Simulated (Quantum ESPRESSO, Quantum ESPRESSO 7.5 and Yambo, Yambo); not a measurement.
# How the form of the self-energy moves the gap of SnS2 (1T monolayer)

How much does the gap of SnS2 (1T monolayer) depend on the approximation to the self-energy?

Calculated with Quantum ESPRESSO 7.5 and Yambo 5.3.0; PBE and many-body steps on it, plane waves.

### Step 1. Starting point

The cell holds 3 atoms: 1 Sn and 2 S. Its edges and angles: a = 3.705 Å, b = 3.705 Å, c = 15.000 Å, α = 90.0°, β = 90.0°, γ = 120.0°. Vacuum lies along c.

The structure was relaxed with PBE. The runs that relaxed it are not among those shown.

### Step 2. Empty states on the mesh, 6×6×1 mesh, 250 bands

This step: Quantum ESPRESSO 7.5; DFT, PBE, plane waves, norm-conserving pseudopotentials.

The sums over transitions need many empty states on a uniform mesh; this step solves for them.

Contents of pw.in:

```
&control
  calculation = 'nscf'
  prefix = 'x'
  outdir = 'o'
  pseudo_dir = 'pseudo'
/
&system
  ibrav = 0
  nat = 3
  ntyp = 2
  ecutwfc = 64.0
  nbnd = 250
  force_symmorphic = .true.
/
&electrons
  conv_thr = 1e-9
  electron_maxstep = 80
  diago_full_acc = .true.
  diago_thr_init = 5e-6
/
ATOMIC_SPECIES
  Sn 118.71 Sn.upf
  S 32.06 S.upf
CELL_PARAMETERS angstrom
  3.7050159767 -0.0000000002 0.0000000000
  -1.8525079882 3.2086379573 0.0000000000
  0.0000000000 0.0000000000 15.0000000000
ATOMIC_POSITIONS crystal
  Sn 0.0000000000 0.0000000000 0.5000000000
  S 0.3333333333 0.6666666667 0.5986845022
  S 0.6666666667 0.3333333333 0.4013154978
K_POINTS automatic
  6 6 1 0 0 0
```

Run with:

```bash
> OMP_NUM_THREADS=1 mpirun -n 4 pw.x -nk 4 -in pw.in > pw.out
```

The log of the run:

```text
Program PWSCF v.7.5 starts

     This program is part of the open-source Quantum ESPRESSO suite
     for quantum simulation of materials; please cite
         "P. Giannozzi et al., J. Phys.:Condens. Matter 21 395502 (2009);
         "P. Giannozzi et al., J. Phys.:Condens. Matter 29 465901 (2017);
         "P. Giannozzi et al., J. Chem. Phys. 152 154105 (2020);
     in publications or presentations arising from this work. More details at

     Atomic positions and unit cell read from directory:
     o/x.save/

     Message from routine setup:
[...]
k = 0.0000 0.3849 0.0000 ( 10378 PWs)   bands (ev):

[...]
27.5460  27.9629  28.1590  28.3579  28.3653  28.7769  29.3657  29.4484
     [... 20 further rows ...]
    66.5125  66.6839  67.0002  67.1719  67.4088  67.5232  67.5942  68.0625
    68.1358  68.1504

          k =-0.0000-0.5774 0.0000 ( 10420 PWs)   bands (ev):

     [... further k-points ...]

     highest occupied, lowest unoccupied level (ev):    -1.7653   -0.2100

     XML data file, pseudopotentials, collected wavefunctions

=------------------------------------------------------------------------------=
   JOB DONE.
=------------------------------------------------------------------------------=
```

Run time: 69 s. Hardware: 4 MPI ranks of Arm Neoverse V1, shared host; peak memory 1.1 GiB.

This step gave:

* gap: 1.555 eV
* k of the valence top: 0, 0.1667, 0
* k of the conduction bottom: 0, -0.5, 0
* least direct gap: 1.792 eV
* k points computed: 7
* lowest point of the top converged band, above the valence top: 68.2740 eV

On this mesh the gap is 1.555 eV.

The density comes from a self-consistent run that is not shown.

### Step 3. Conversion and set-up

This step: Yambo 5.3.0; conversion and set-up on PBE, plane waves, norm-conserving pseudopotentials.

The states are converted to the many-body program's format and the q mesh is built.

Run with:

```bash
> (cd o/x.save; p2y > p2y.log; mv SAVE ../..); yambo > setup.log
```

The log of the run:

```text
 Yambo, version 5.3.0

 [02] CORE Variables Setup
 =========================

  [02.01] Unit cells
  ==================

  Cell kind             :  HCP
  Atoms in the cell     :  Sn  S
  number of Sn atoms    :  1
  number of S  atoms    :  2

  List of atomic masses
  Mass of Sn    :  118.7100
  Mass of S     :  32.06000

  List of atomic coordinates    : [cc]
  Sn1       :   0.00000   0.00000  14.17295  order 1
  S1       : -0.16110E-09   4.0423       16.970      order 2
  S2       :   3.50073   2.02115  11.37565  order 3

[...]
BZ  Q-points                                      :   36

 K/Q-points units:
 rlu = crystal or reduced units; cc = cartesian coordinates; iku = interal k-units

 Q [1]          [rlu]:  0.000000  0.000000  0.000000
 Q [2]          [rlu]: -0.21031E-16  0.16667       0.0000
 Q [3]          [rlu]: -0.42063E-16  0.33333       0.0000
 Q [4]          [rlu]:  0.63094E-16 -0.50000       0.0000
 Q [5]          [rlu]:  0.166667  0.166667  0.000000
 Q [6]          [rlu]:  0.166667  0.333333  0.000000
 Q [7]          [rlu]:  0.333333  0.333333  0.000000

  [03.01] X indexes
  =================

   [03.01.01] Sigma indexes
   ========================

 [06] Game Over & Game summary
```

Hardware: 1 MPI rank.

### Step 4. G0W0, Godby-Needs plasmon pole

G0W0 replaces the xc potential by the self-energy, built once from these orbitals. Only a window of levels is corrected, while the sums run over the empty bands that the input names.

This step: G0W0 on PBE, plane waves, norm-conserving pseudopotentials.

Contents of gw2.in:

```
HF_and_locXC
gw0
dyson
ppa
em1d
rim_cut
rim_w
RandQpts= 3000000
RandGvec= 100 RL
CUTGeo= "slab z"
RandGvecW= 9 RL
EXXRLvcs= 64 Ry
VXCRLvcs= 256 Ry
Chimod= "HARTREE"
% BndsRnXp
 1 | 123 |
%
NGsBlkXp= 9.5 Ry
% LongDrXp
 1 | 1 | 0 |
%
% GbndRnge
 1 | 123 |
%
DysSolver= "n"
ExtendOut
PPAPntXp= 27.21138 eV
% QPkrange
 2 | 2 | 12 | 15 |
 4 | 4 | 12 | 15 |
 1 | 1 | 12 | 15 |
%
```

Run with:

```bash
> OMP_NUM_THREADS=1 mpirun -n 4 yambo -F gw2.in -J gw2 -C gw2 > gw2.log
```

The log of the run:

```text
 Yambo, version 5.3.0

 [02] CORE Variables Setup
 =========================

  [... cell, symmetries and grids as in the set-up ...]

  [02.05] Energies & Occupations
  ==============================

  [X] === General ===
  [X] Electronic Temperature                        :  0.000000  0.000000 [eV K]
  [X] Bosonic    Temperature                        :  0.000000  0.000000 [eV K]
  [X] Finite Temperature mode                       : no
  [X] El. density                                   :  0.14580E+24 [cm-3]
  [X] Fermi Level                                   : -1.765328 [eV]

  [X] === Gaps and Widths ===
  [X] Conduction Band Min                           :  1.555296 [eV]
  [X] Valence Band Max                              :  0.000000 [eV]
  [X] Filled Bands                                  :  13
  [X] Empty Bands                                   :   14  250
  [X] Direct Gap                                    :  1.791881 [eV]
  [X] Direct Gap localized at k                     :   4
  [X] Indirect Gap                                  :  1.555296 [eV]
  [X] Indirect Gap between kpts                     :   2   4
  [X] Last valence band width                       :  0.561654 [eV]
  [X] 1st conduction band width                     :  1.274580 [eV]

 [03] Transferred momenta grid and indexing
 ==========================================

 IBZ Q-points                                      :   7
 BZ  Q-points                                      :   36

 K/Q-points units:
 rlu = crystal or reduced units; cc = cartesian coordinates; iku = interal k-units

 Q [1]          [rlu]:  0.000000  0.000000  0.000000
 Q [2]          [rlu]: -0.21031E-16  0.16667       0.0000
 Q [3]          [rlu]: -0.42063E-16  0.33333       0.0000
 Q [4]          [rlu]:  0.63094E-16 -0.50000       0.0000
 Q [5]          [rlu]:  0.166667  0.166667  0.000000
 Q [6]          [rlu]:  0.166667  0.333333  0.000000
 Q [7]          [rlu]:  0.333333  0.333333  0.000000

 [04] Coloumb potential Random Integration (RIM)
 ===============================================

 Performing RIM of v_slab

  [04.01] RIM initialization
  ==========================

  * Diagonal components only detected *

  8 x (sBL volume)        :  0.045807 [a.u.]
  sBZ random points       :  3000000
  Points outside the sBZ  :  24000829
  RL volume               :  0.206130 [a.u.]
  Integrated volume       :  0.206123 [a.u.]

  [04.02] RIM integrals
  =====================

  Gamma point sphere radius             :  0.040552 [a.u.]
  Points outside the sphere             :  2398884
  [Int_sBZ(q=0) 1/q^2]*(Vol_sBZ)^(-1/3) =:  7.515208
                                 should be <:  7.795600

  Summary of Coulomb integrals for non-metallic bands |Q|[au] RIM/Bare

  Q [1] 0.100000E-4 0.964032 * Q [2] 0.172707 1.010411
  Q [5] 0.299137 1.028083 * Q [3] 0.345413 1.025717
  Q [6] 0.456939 1.018228 * Q [4] 0.518120 1.014889
  Q [7] 0.598273 1.011400
  Non-periodic chartesian directions : none
  Optical renormalization            :  28.34589 [au]
  Polarizability dimension           : length

 [05] Coloumb potential CutOffslab
 =================================

 Cut directionsZ
 Slab Cutoff:Z
 Symmetry test passed : yes

 [06] Dipoles
 ============

  [06.01] Setup: observables and procedures
  =========================================

  [WARNING] [x,Vnl] slows the Dipoles computation. To neglect it rename the ns.kb_pp file

 [07] Dynamic Dielectric Matrix (PPA)
 ====================================

 [WR./gw2//ndb.pp]---------------------------------------------------------------
  Brillouin Zone Q/K grids (IBZ/BZ)                :    7   36    7   36
  RL vectors                                       :  12797 [WF]
  Coulomb cutoff potential                         : slab z
  Electronic Temperature                           :  0.000000 [K]
  Bosonic    Temperature                           :  0.000000 [K]
  PPA    diel. fun.  energies                      : Perdew, Burke & Ernzerhof(X)+Perdew, Burke & Ernzerhof(C)
[...]
Field direction                                  :  0.707107E-5  0.707107E-5   0.00000
  BZ energy Double Grid                            : no
  BZ energy DbGd points                            : 0
  BZ Q point size factor                           : -1.000000
  X Optical Averaged directions                    : none

 [08] Local Exchange-Correlation + Non-Local Fock
 ================================================

 [VXC] Plane waves :   83179
 [EXS] Plane waves :  10399

 QP @ state[ 1 ] K range:  1  2
 QP @ state[ 1 ] b range:  12  15
 QP @ state[ 2 ] K range:   4   4
 QP @ state[ 2 ] b range:  12  15

 [xc] Functional : Perdew, Burke & Ernzerhof(X)+Perdew, Burke & Ernzerhof(C)
 [xc] LIBXC used to calculate xc functional
  PP Number of Atomic Species                      :  2
  NLCC RL compoments                               :   83179
  PP Number of Atomic Species                      :  2
  NLCC RL compoments                               :   83179

 [xc] E_xc :  -12.74476 [Ha]
      E_xc :  -25.48952 [Ry]

  Local XC kind (lXC) : Perdew, Burke & Ernzerhof(X)+Perdew, Burke & Ernzerhof(C)
  Non-Local XC kind (nlXC) : Hartree-Fock

  Corrections @ K [1] :  [eV]
 <12|nlXC|12> = -15.72379 -0.41180E-17 <12|lXC|12> = -13.41674  0.80850E-31
 <13|nlXC|13> = -15.72379 -0.91552E-17 <13|lXC|13> = -13.41674  0.23602E-16
 <14|nlXC|14> = -9.005565 -0.98100E-18 <14|lXC|14> = -12.30817 -0.37763E-15
 <15|nlXC|15> = -6.773492  0.60667E-19 <15|lXC|15> = -10.52248 -0.63376E-29

  Corrections @ K [2] :  [eV]
 <12|nlXC|12> = -15.62689 -0.94218E-17 <12|lXC|12> = -12.33538  0.18882E-15
 <13|nlXC|13> = -15.77385  0.36921E-17 <13|lXC|13> = -13.39550  0.70806E-16
[...]
Corrections @ K [4] :  [eV]
[...]
<13|nlXC|13> = -15.71428  0.63324E-17 <13|lXC|13> = -13.21024 -0.95146E-16
 <14|nlXC|14> = -8.752730 -0.24070E-17 <14|lXC|14> = -11.98997  0.11801E-16
 <15|nlXC|15> = -6.437170 -0.88952E-18 <15|lXC|15> = -10.43920 -0.23012E-15

 [09] Dyson equation: Newton solver
 ==================================

  [09.01] RIM-W interpolation
  ===========================

  [WARNING] RIM-W works only for 2D semiconductors with slab cutoff
  Found compatible q grid: 2D
  q_min[ 1 ]:  0.16667      0.18708E-11   0.0000     [rlu]
   0.166667  0.083333  0.000000 [iku]
  q_min[ 2 ]:  0.21031E-16  0.16667       0.0000     [rlu]
   0.10389E-10  0.16667       0.0000     [iku]
  G-vectors :   9
  G-vectors loaded:   63
  Number of interpolated frequencies:  2

  Evaluating coefficients q = 0
  Evaluating coefficients q = 0

  [09.02] RIM-W integrals
  =======================

  8 x (sBL volume)        :  0.045807 [a.u.]
  sBZ random points       :  3000000
  Points outside the sBZ  :  24000829
  RL volume               :  0.206130 [a.u.]
  Integrated volume       :  0.206123 [a.u.]

  [09.03] RIM integrals
  =====================

  Comparison between head Wc = W - v averages: < Wc > [au] RIM-W/RIM

   < -Wc [Q = 1] > 0.288096E-1 0.271591E-4 * < -Wc [Q = 2] > 0.005052 0.004875
   < -Wc [Q = 3] > 0.961144E-3 0.943458E-3 * < -Wc [Q = 4] > 0.332544E-3 0.328912E-3
   < -Wc [Q = 5] > 0.001390 0.001361 * < -Wc [Q = 6] > 0.471318E-3 0.466566E-3
   < -Wc [Q = 7] > 0.229724E-3 0.228534E-3

  Comparison between head Wc = W - v averages: < Wc > [au] RIM-W/RIM

   < -Wc [G = 1,G`=0] > 0.288096E-1 0.271591E-4 * < -Wc [G = 2,G`=0] >-0.001887 0.000000
   < -Wc [G = 3,G`=0] >-0.001887 0.000000 * < -Wc [G = 4,G`=0] > 0.748040E-5  0.00000
   < -Wc [G = 5,G`=0] > 0.746366E-5  0.00000 * < -Wc [G = 6,G`=0] > 0.136040E-3  0.00000
   < -Wc [G = 7,G`=0] > 0.136059E-3  0.00000 * < -Wc [G = 8,G`=0] >-0.290267E-4  0.00000
   < -Wc [G = 9,G`=0] >-0.290279E-4  0.00000

 [10] G0W0 (W PPA)
 =================

 [  GW  ] Bands range     :    1  123
 [GW/PPA] G damping       :  0.100000 [eV]

 QP @ state[ 1 ] K range:  1  2
 QP @ state[ 1 ] b range:  12  15
 QP @ state[ 2 ] K range:   4   4
 QP @ state[ 2 ] b range:  12  15

  Sc/G bands                                       :    1  123
  Sc/G damping                                     :  0.100000 ev
  Sc bands terminator                              : no
  Sx RL components                                 :  10399

  QP @ state[ 1 ] K range                          :  1  2
  QP @ state[ 1 ] b range                          :  12  15
  QP @ state[ 2 ] K range                          :   4   4
  QP @ state[ 2 ] b range                          :  12  15
  GF energies kind                                 : Perdew, Burke & Ernzerhof(X)+Perdew, Burke & Ernzerhof(C)
  GF WF`s kind                                     : Perdew, Burke & Ernzerhof(X)+Perdew, Burke & Ernzerhof(C)
  Xs energies kind                                 : Perdew, Burke & Ernzerhof(X)+Perdew, Burke & Ernzerhof(C)
  Xs WF`s kind                                     : Perdew, Burke & Ernzerhof(X)+Perdew, Burke & Ernzerhof(C)

 [14] Game Over & Game summary
```

This step gave:

- G0W0 gap on the points computed: 2.859 eV
- starting gap on the mesh: 1.555 eV
- k of the valence top: 0, 0.1667, 0
- k of the conduction bottom: 0, -0.5, 0
- least direct G0W0 gap on the computed points: 3.120 eV
- Z at the valence top: 0.7546
- Z at the conduction bottom: 0.7810

The gap on the mesh goes from 1.56 eV to 2.86 eV, a correction of +1.30 eV.

(Part 1 of 2 ends here.)

[Paths, hosts, dates, memory and timing lines, banners, echoed tables and standing remarks are left out of the program output.]

[Logs are printed without paths, hosts, clocks, repeated set-up lines and the standing remarks that a program may print on its own settings, such as how far it seeks lower states.]

[Runs of the session that timed out or met a known fault of the program may be left out.]

[Hosts, paths, dates, database ids (printed as entryN), source tags and the programs' standing remarks are cut or masked in the printed files.]
